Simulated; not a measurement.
# Simulated STM of Co(0001)-(2x1)-As, fcc site

Wanted: filled- and empty-state images of Co(0001)-(2x1)-As, fcc site.

Main program and level: unnamed code; plane-wave DFT, LDA, built-in PAW, in the first sound run; inputs show where later runs differ.

This is a report of a sequence of runs, with most program output left out.

### Step 1. Starting point

The cell holds 9 atoms: 8 Co and 1 As. Its edges and angles: a = 5.020 Å, b = 2.510 Å, c = 25.142 Å, α = 90.0°, β = 90.0°, γ = 60.0°. Vacuum lies along c.

### Step 2. Relaxing the slab

The structure is relaxed first, because levels and dipoles at a surface follow the positions of the outer atoms.

Contents of input.yaml:

```yaml
crystal:
  lattice:
    - [5.02, 0.0, 0.0]
    - [1.255, 2.1737237635, 0.0]
    - [0.0, 0.0, 25.1421596211]
  atoms:
    - { symbol: Co, position: [0.33333333, 0.66666667, 0.3380775609], spin: 1.7 }
    - { symbol: Co, position: [0.83333333, 0.66666667, 0.3380775609], spin: 1.7 }
    - { symbol: Co, position: [0.0, 0.0, 0.4190415684], spin: 1.7 }
    - { symbol: Co, position: [0.5, 0.0, 0.4190415684], spin: 1.7 }
    - { symbol: Co, position: [0.33333333, 0.66666667, 0.5000055759], spin: 1.7 }
    - { symbol: Co, position: [0.83333333, 0.66666667, 0.5000055759], spin: 1.7 }
    - { symbol: Co, position: [0.0, 0.0, 0.5809695834], spin: 1.7 }
    - { symbol: Co, position: [0.5, 0.0, 0.5809695834], spin: 1.7 }
    - { symbol: As, position: [0.1666666667, 0.3333333333, 0.6619224391] }
magnetization:
  spin_polarized: true
kpoints:
  mp_grid: { grid: [7, 13, 1] }
hamiltonian:
  xc: lda
scf:
  occupations: { method: fermi_dirac, width: 0.1 }
  convergence: { dr2_threshold: 1.0e-08 }
efield:
  axis: 3
  dipole_correction: true
  ramp_position: 0.97
  ramp_width: 0.06
relax:
  f_tol: 0.015
  max_steps: 90
  constraints: [{ sites: [0, 1, 2, 3] }]
output:
  write_potential: true
  write_density: true
  volumetric_format: npy
```

Launch:

```sh
> dft run input.yaml --threads 4 --pin off --max-ram 12288MiB --backend cpu --events-out ev --progress --plain --runs-dir out
```

Run time: 12 min. Hardware: 4 threads of Arm Neoverse V1, shared host; peak memory 2.1 GiB.

The steps of the relaxation:

```tsv
step	energy less that of the first step (eV)	largest force component (eV/Å)
1	0.0000	1.5714
2	-0.2790	1.0051
3	-0.4247	0.1951
4	-0.4533	0.0796
5	-0.4540	0.0072
```

The atoms that moved most (Å):

```tsv
atom	dx	dy	dz	length
As9	0.018	-0.011	-0.486	0.486
Co7	-0.041	0.024	-0.266	0.270
Co8	0.014	-0.008	-0.241	0.241
Co6	0.000	0.000	-0.144	0.144
Co5	0.003	-0.001	-0.095	0.095
```

This step gave:

| Quantity | Value |
| --- | --- |
| energy at zero smearing | -45272.8242 eV |
| total moment | 11.82 μB |
| work function, upper face | 4.857 eV |
| work function, lower face | 5.340 eV |
| dipole along the normal | 0.02912 e·Å |
| step between the vacuum levels | -0.4828 eV |

Site moment by atom:

```tsv
atom	site moment (μB)
Co1	1.76
Co2	1.76
Co3	1.64
Co4	1.65
Co5	1.58
Co6	1.50
Co7	1.06
Co8	1.25
As9	-0.03
```

The relaxation took 5 steps and lowered the energy by 0.45 eV; the largest force on the free atoms ends at 0.0072 eV/Å.

The work function of the upper face is 4.86 eV.

### Step 3. Images and spectra

This step: plane-wave DFT, LDA, built-in PAW; Tersoff-Hamann images.

In the Tersoff-Hamann model the current follows the density of the states between the Fermi level and the bias, at the tip's place. That density is a faint tail, so the mesh is dense, empty bands are added and converged tightly, and narrow windows give the spectrum.

Contents of input.yaml:

```yaml
crystal:
  lattice:
    - [5.02, 0.0, 0.0]
    - [1.255, 2.1737237635, 0.0]
    - [0.0, 0.0, 25.1421596211]
  atoms:
    - { symbol: Co, position: [0.33333333, 0.66666667, 0.3380775609], spin: 1.7 }
    - { symbol: Co, position: [0.83333333, 0.66666667, 0.3380775609], spin: 1.7 }
    - { symbol: Co, position: [0.0, 0.0, 0.4190415684], spin: 1.7 }
    - { symbol: Co, position: [0.5, 0.0, 0.4190415684], spin: 1.7 }
    - { symbol: Co, position: [0.3340500076, 0.6661983875, 0.496218401], spin: 1.7 }
    - { symbol: Co, position: [0.8333878383, 0.6667731855, 0.4942974747], spin: 1.7 }
    - { symbol: Co, position: [-0.0109106336, 0.0110222041, 0.5703907933], spin: 1.7 }
    - { symbol: Co, position: [0.5037678213, -0.0035689449, 0.571395827], spin: 1.7 }
    - { symbol: As, position: [0.1715351163, 0.328490628, 0.642600035] }
magnetization:
  spin_polarized: true
kpoints:
  mp_grid: { grid: [18, 30, 1] }
hamiltonian:
  xc: lda
scf:
  occupations: { method: fermi_dirac, width: 0.05 }
  convergence: { dr2_threshold: 1.0e-09 }
  n_extra_bands: 20
efield:
  axis: 3
  dipole_correction: true
  ramp_position: 0.97
  ramp_width: 0.06
output:
  band_densities:
    - { e_range: [-0.05, 0] }
    - { e_range: [-0.4, 0] }
    - { e_range: [-1.2, 0] }
    - { e_range: [0, 0.05] }
    - { e_range: [0, 0.4] }
    - { e_range: [0, 1.2] }
    - { e_range: [-2.0, -1.8] }
    - { e_range: [-1.8, -1.6] }
    - { e_range: [-1.6, -1.4] }
    - { e_range: [-1.4, -1.2] }
    - { e_range: [-1.2, -1.0] }
    - { e_range: [-1.0, -0.8] }
    - { e_range: [-0.8, -0.6] }
    - { e_range: [-0.6, -0.4] }
    - { e_range: [-0.4, -0.2] }
    - { e_range: [-0.2, 0.0] }
    - { e_range: [0.0, 0.2] }
    - { e_range: [0.2, 0.4] }
    - { e_range: [0.4, 0.6] }
    - { e_range: [0.6, 0.8] }
    - { e_range: [0.8, 1.0] }
    - { e_range: [1.0, 1.2] }
    - { e_range: [1.2, 1.4] }
    - { e_range: [1.4, 1.6] }
    - { e_range: [1.6, 1.8] }
    - { e_range: [1.8, 2.0] }
  band_residual_tolerance: 0.0001
  dos: { projected: true, e_range: [-5, 4] }
  write_potential: true
  write_density: true
  volumetric_format: npy
```

It took 24 min on 4 threads; peak memory 12 GiB; 1.5 h of CPU time.

This step gave:

```
energy at zero smearing        : -45272.8249 eV
total moment                   : 11.93 μB
work function, upper face      : 4.872 eV
work function, lower face      : 5.346 eV
dipole along the normal        : 0.02858 e·Å
decay constant at -0.05 V      : 1.217 Å⁻¹
decay constant at -0.4 V       : 1.276 Å⁻¹
decay constant at -1.2 V       : 1.304 Å⁻¹
decay constant at +0.05 V      : 1.232 Å⁻¹
decay constant at +0.4 V       : 1.220 Å⁻¹
decay constant at +1.2 V       : 1.171 Å⁻¹
step between the vacuum levels : -0.4740 eV
```

Tip height over the top atom over a1 and a2. Constant current at the density 1.190e-07 e/Å^3, sample bias +0.05 V.

Ten even steps from '_' (4.38 Å) to '@' (4.59 Å):
```
##%%%%@@%%%%##**==--..____..::--==**
##%%%%@@%%%%##**==--..____..::--++**
##%%%%%%%%%%##++==::..____..::--++**
##%%%%%%%%####++==::..____..::--++**
%%%%@@@@%%##**++==::..____..::--++**
%%%%@@@@%%##**++==::..____..::==++##
%%@@@@@@%%%%**++==::..____..::--++##
%%@@@@@@@@%%**++--::..______::--++##
%%@@@@@@@@%%##++==::..______::--++##
%%@@@@@@@@%%##++==::..______..--++##
%%@@@@@@@@%%##++==::..______..--++**
%%@@@@@@@@%%##++==::..______..--++**
%%@@@@@@@@%%##**==::..______..--==**
##%%@@@@@@%%##**==::..______..--==**
##%%@@@@@@%%##**==::..______..--==**
##%%@@@@@@%%##**==::..______..--==**
##%%@@@@@@%%##**==--..______..--==**
##%%%%@@@@%%##**==--..______..--==**
```
Columns: a1 from 0 to 0.944; rows upwards: a2 from 0 to 0.944.

Tip height over the top atom over a1 and a2. Constant current at the density 1.277e-07 e/Å^3, sample bias +0.05 V, tip polarisation 0.4 along the up spin.

Ten even steps from '_' (4.40 Å) to '@' (4.58 Å):
```
**##%%@@@@%%%%**++--::..____..::==++
**##%%@@@@%%##**++--::..____..::==++
##%%%%@@@@%%##**++--::..____..::==++
##%%%%@@%%%%##**++--::..____..::==++
##%%%%@@@@%%##**==--::______..--==**
##%%@@@@@@%%##**==--..______..--==**
##%%@@@@@@%%##**==--..______..--==**
##%%@@@@@@%%##**==--..______..::==**
##%%@@@@@@%%##**==--..______..::==**
##%%@@@@@@%%##**==--..______..::==**
##%%@@@@@@@@%%**==--..______..::==**
##%%@@@@@@@@%%**++--..______..::==++
##%%@@@@@@@@%%**++--..________::==++
##%%@@@@@@@@%%**++--..________::--++
##%%@@@@@@@@%%##++--..________::--++
**%%@@@@@@@@%%##++--::______..::--++
**%%@@@@@@@@%%##++--::______..::--++
**%%%%@@@@@@%%##++--::..____..::--++
```
Columns: a1 from 0 to 0.944; rows upwards: a2 from 0 to 0.944.

Tip height over the top atom over a1 and a2. Constant current at the density 4.613e-05 e/Å^3, sample bias -0.4 V, tip polarisation 0.4 along the up spin.

Ten even steps from '0' (2.66 Å) to '9' (3.20 Å):
```
788887764311123467
788887654311123567
888887654311123567
888877654210123567
888887653210123567
899887653210123578
999987643210023578
999987653200013578
999987653200013568
999998653200013568
999998753200013467
899998754200012467
899998764210012467
899998764210012457
889998764310012457
789998764310012456
788988764310013456
788888764310113456
```
Columns: a1 from 0 to 0.944; rows upwards: a2 from 0 to 0.944.

Tip height over the top atom over a1 and a2. Constant current at the density 1.945e-06 e/Å^3, sample bias -1.2 V.

Ten even steps from '_' (4.34 Å) to '@' (4.61 Å):
```
%%%%@@@@%%%%##++==::..____..::==++##
%%%%@@@@%%%%##++==::..____..::==++##
%%%%@@@@%%%%**++==::..____..::==++##
%%@@@@@@%%##**++==::..____..::==**##
%%@@@@@@%%##**++--::..____..::==**##
%%@@@@@@%%##**++--::..____..::==**##
%%@@@@@@%%%%**++--::______..::==**##
%%@@@@@@@@%%**++--::______..::==**##
%%@@@@@@@@%%**++--::______..::==**##
%%@@@@@@@@%%##++--::______..::==**##
%%@@@@@@@@%%##++--::________::==++##
%%@@@@@@@@%%##++==::________::==++##
%%@@@@@@@@%%##++==::________::==++##
%%@@@@@@@@%%##++==::..______::--++##
%%@@@@@@@@%%##**==::..______::--++##
%%@@@@@@@@%%##**==::..____..::--++**
%%%%@@@@@@%%##**==::..____..::==++**
%%%%@@@@@@%%##++==::..____..::==++**
```
Columns: a1 from 0 to 0.944; rows upwards: a2 from 0 to 0.944.

Density over a1 and a2. Constant height 4.5 Å over the top atom, sample bias +0.4 V, tip polarisation 0.4 along the up spin.

Ten even steps from '_' (0.91 × 1e-6 e/Å³) to '@' (1.35 × 1e-6 e/Å³):
```
##%%%%@@%%##**++--::..______..::==++
##%%%%%%%%##**++--::..______..::==++
##%%%%%%%%##**++--::..______..--==**
##%%%%%%%%##**++--::..______..--==**
##%%@@@@%%##**==--::..______..--==**
##%%@@@@%%##**==--::________..--==**
##%%@@@@%%##**==--..________..--==**
%%@@@@@@%%##**==--..________..--==**
%%@@@@@@@@##**==--..________..--==**
%%@@@@@@@@%%**++--..________..::==**
##@@@@@@@@%%**++--..________..::==**
##@@@@@@@@%%##++--::________..::==**
##%%@@@@@@%%##++--::________..::==**
##%%@@@@@@%%##++--::________..::==++
##%%@@@@@@%%##++--::..______..::==++
##%%@@@@@@%%##++--::..______..::==++
##%%@@@@@@%%##++--::..______..::==++
##%%%%@@%%%%##++--::..______..::==++
```
Columns: a1 from 0 to 0.944; rows upwards: a2 from 0 to 0.944.

Table of local density of states 4 A over the top atom by energy, zero at the Fermi level; values in e/(Å³ eV):

```tsv
energy (eV)	mean over the cell	over As (atom 9)	over Co (atom 7)
-1.90	2.5e-6	3.9e-6	2.1e-6
-1.70	3.6e-6	6.2e-6	3.7e-6
-1.50	4.8e-6	7.8e-6	5.6e-6
-1.30	5.9e-6	9.1e-6	6.8e-6
-1.10	2.9e-6	4.7e-6	3.0e-6
-0.90	4.5e-6	6.7e-6	5.0e-6
-0.70	4.0e-6	5.7e-6	4.5e-6
-0.50	5.9e-6	9.1e-6	7.6e-6
-0.30	8.0e-6	1.1e-5	1.0e-5
-0.10	1.0e-5	1.5e-5	1.3e-5
-0.03	1.2e-5	1.6e-5	1.5e-5
0.03	8.2e-6	1.1e-5	9.1e-6
0.10	7.3e-6	9.6e-6	8.0e-6
0.30	8.2e-6	1.1e-5	9.2e-6
0.50	1.2e-5	1.6e-5	1.4e-5
0.70	1.1e-5	1.3e-5	1.2e-5
0.90	1.7e-5	2.2e-5	1.9e-5
1.10	1.9e-5	2.4e-5	2.1e-5
1.30	2.0e-5	2.5e-5	2.3e-5
1.50	2.9e-5	3.7e-5	3.3e-5
1.70	2.6e-5	3.2e-5	2.9e-5
1.90	2.5e-5	3.2e-5	2.8e-5
```

Spin polarisation of the vacuum states at 4 A against energy, zero at the Fermi level:

```tsv
energy (eV)	mean over the cell	over As (atom 9)	over Co (atom 7)
-1.90	0.387	0.331	0.459
-1.70	0.223	0.128	0.383
-1.50	0.187	0.196	0.297
-1.30	-0.0711	-0.0394	0.0180
-1.10	-0.116	0.0236	0.0227
-0.90	-0.0694	-0.0361	-0.0154
-0.70	-0.116	-0.136	-0.125
-0.50	-0.223	-0.301	-0.256
-0.30	0.00543	-0.0710	-0.0750
-0.10	-0.0436	-0.124	-0.117
-0.03	0.0542	-0.0488	-0.0232
0.03	0.157	0.0515	0.0468
0.10	0.422	0.302	0.327
0.30	0.656	0.597	0.646
0.50	0.155	0.163	0.142
0.70	0.310	0.363	0.311
0.90	0.0263	0.115	0.0170
1.10	-0.271	-0.219	-0.270
1.30	-0.198	-0.0771	-0.120
1.50	0.0697	0.0757	0.0689
1.70	-0.195	-0.165	-0.190
1.90	0.00964	-0.00405	0.0241
```

States from 0 to 1.2 eV. Table of planar mean of the window's density by height over the top atom:

```tsv
height over the top atom (Å)	planar mean of the window's density (e/Å³)
1.50	0.00505
1.75	0.00288
2.00	0.00162
2.25	9.1e-4
2.50	5.1e-4
2.75	2.8e-4
3.00	1.6e-4
3.25	8.7e-5
3.50	4.8e-5
3.75	2.7e-5
4.00	1.5e-5
4.25	8.4e-6
4.50	4.7e-6
4.75	2.6e-6
5.00	1.5e-6
5.25	8.2e-7
5.50	4.6e-7
5.75	2.6e-7
6.00	1.5e-7
6.25	8.3e-8
6.50	4.7e-8
6.75	2.7e-8
7.00	1.5e-8
```

Projected DOS per atom over height of the atomic layer and energy from the Fermi level. Layers: Co2 Co2 Co2 Co2 As from below.

Ten even steps from '_' (0.11 states/eV) to '@' (3.10 states/eV), each cell a mean:
```
__________
__________
__________
__________
________..
________..
::--::....
++++++--..
==::::--..
==::::--__
--====++..
@@@@@@##__
@@******__
##++++##..
**++==++..
@@##**##..
++++++++::
--======..
--====--..
..------::
..----::..
__::::....
```
Columns: height of the atomic layer (Å) from 8.5 to 16.2 (not evenly spaced); rows upwards: energy from the Fermi level (eV) from -4.97 to 3.92.

Site moment by atom:

```tsv
atom	site moment (μB)
Co1	1.77
Co2	1.77
Co3	1.65
Co4	1.66
Co5	1.60
Co6	1.51
Co7	1.09
Co8	1.27
As9	-0.03
```

Spin density in the ca plane at fractional y = 0.000, with atoms of Co within 0.2 Å of it.

Ten even steps from '0' (0.0 e/Å³) to '9' (5.3 e/Å³), each cell a mean:
```
00000000252000000003300000000000000000000000
00000000000000000000000000000000000000000000
00000000000000000000000000000000000000000000
00000000000000000000000000000000000000000000
00000000000000000000000000000000000000000000
00000000252000000002300000000000000000000000
00000000393000000005600000000000000000000000
00000000010000000001100000000000000000000000
00000000000000000000000000000000000000000000
00000000000000000000000000000000000000000000
00000000000000000000000000000000000000000000
00000000010000000000000000000000000000000000
00000000393000000004400000000000000000000000
```
Columns run along c (16.0 Å, from fractional 0.29 to 0.93 of the cell), rows up along a (5.0 Å). Atoms in or near the plane, at fractional coordinates: Co at (0.42, 0.00), Co at (0.42, 0.50), Co at (0.57, 0.99), Co at (0.57, 0.50).

Band density in the ca plane at fractional y = 0.000, with atoms of Co within 0.2 Å of it.

Ten steps, logarithmic in the rise over the least value, from '0' (0.00 Å⁻³) to '9' (0.15 Å⁻³), each cell a mean:
```
11111113686210000148952100000000000000000000
11222111343111111134431000000000000000000000
12333211111112221112111000000000000000000000
12233211111112232111111000000000000000000000
11122111343111122124432100000000000000000000
11111112686210011148852110000000000000000000
01110013797200000159952111000000000000000000
11111112465211100136631221100000000000000000
11222211222111221012211121100000000000000000
12333311111012221001101111100000000000000000
12222211222112211112210000100000000000000000
11111112565211100145631000100000000000000000
11111013797310000269951000000000000000000000
```
Columns run along c (16.0 Å, from fractional 0.29 to 0.93 of the cell), rows up along a (5.0 Å). Atoms in or near the plane, at fractional coordinates: Co at (0.42, 0.00), Co at (0.42, 0.50), Co at (0.57, 0.99), Co at (0.57, 0.50).

Band density in the ca plane at fractional y = 0.000, with atoms of Co within 0.2 Å of it.

Values in units of 1e-1 Å⁻³, 7 rows by 16 columns, each cell a mean:
```
0.1 0.1 0.2 2.2 0.1 0.1 0.5 3.4 0.1 0.0 0.0 0.0 0.0 0.0 0.0 0.0
0.2 0.3 0.1 0.1 0.1 0.3 0.1 0.2 0.0 0.0 0.0 0.0 0.0 0.0 0.0 0.0
0.1 0.2 0.1 1.1 0.1 0.2 0.3 1.6 0.1 0.0 0.0 0.0 0.0 0.0 0.0 0.0
0.1 0.1 0.2 5.2 0.1 0.1 0.8 7.2 0.2 0.1 0.0 0.0 0.0 0.0 0.0 0.0
0.1 0.2 0.1 0.4 0.1 0.2 0.2 0.5 0.1 0.1 0.0 0.0 0.0 0.0 0.0 0.0
0.2 0.3 0.1 0.2 0.1 0.3 0.1 0.2 0.1 0.1 0.0 0.0 0.0 0.0 0.0 0.0
0.1 0.1 0.2 4.1 0.1 0.1 0.8 4.8 0.1 0.1 0.0 0.0 0.0 0.0 0.0 0.0
```
Columns run along c (16.0 Å, from fractional 0.29 to 0.93 of the cell), rows up along a (5.0 Å). Atoms in or near the plane, at fractional coordinates: Co at (0.42, 0.00), Co at (0.42, 0.50), Co at (0.57, 0.99), Co at (0.57, 0.50).

By hand: a state at energy E under a flat barrier decays with κ = 0.512 √(barrier in eV) Å⁻¹. For the window at +0.05 V the mean barrier is 4.87 − (+0.03) = 4.85 eV, so κ = 1.13 Å⁻¹ for states at the zone centre; the fit gives 1.23 Å⁻¹. It is larger, as for states with momentum along the surface, which decay faster.

Over the biases and setpoints the corrugation runs from 0.17 to 0.63 Å.

### Step 4. A changed input

A run with a changed input: it repeats the earlier run that gave the images with kpoints.mp_grid.grid from [18, 30, 1] to [4, 7, 1]; its output block differs too.

input.yaml, the sections that differ from step 3:

```yaml
kpoints:
  mp_grid: { grid: [4, 7, 1] }
output:
  band_densities: [{ e_range: [-0.4, 0] }, { e_range: [0, 0.4] }]
  write_potential: true
  write_density: true
  volumetric_format: npy
# crystal, magnetization, hamiltonian, scf, efield: as in step 3
```

It took 76 s on 4 threads; peak memory 1.4 GiB.

```tsv
quantity	this run	earlier run	difference
work function, upper face (eV)	4.838	4.872	-0.034
work function, lower face (eV)	5.323	5.346	-0.023
dipole along the normal (e·Å)	0.02926	0.02858	6.7e-4
total moment (μB)	11.81	11.93	-0.12
decay constant at -0.4 V (Å⁻¹)	1.294	1.276	0.018
corrugation at -0.4 V, setpoint from 3 Å (Å)	0.7376	0.6180	0.12
corrugation at -0.4 V, setpoint from 3 Å, polarised tip (Å)	0.6950	0.5430	0.15
decay constant at +0.4 V (Å⁻¹)	1.177	1.220	-0.043
corrugation at +0.4 V, setpoint from 3 Å (Å)	0.3767	0.4568	-0.080
```

What moves beyond 0.01 in its unit (for the dipole 0.5 % and 5e-5 e·Å, for corrugations under 0.1 Å a tenth of their size): corrugation at -0.4 V, setpoint from 3 Å, polarised tip (+0.152 Å), corrugation at -0.4 V, setpoint from 3 Å (+0.12 Å), corrugation at +0.4 V, setpoint from 3 Å (-0.0801 Å), total moment (-0.119 μB) and dipole along the normal (+0.000673 e·Å), among others.

The change shows in the results, which are not taken further.

(Continued in part 2 of 2.)

[Logs are printed without paths, hosts, clocks, repeated set-up lines and the standing remarks that a program may print on its own settings, such as how far it seeks lower states.]

[Hosts, paths, dates, database ids (printed as entryN), source tags and the programs' standing remarks are cut or masked in the printed files.]
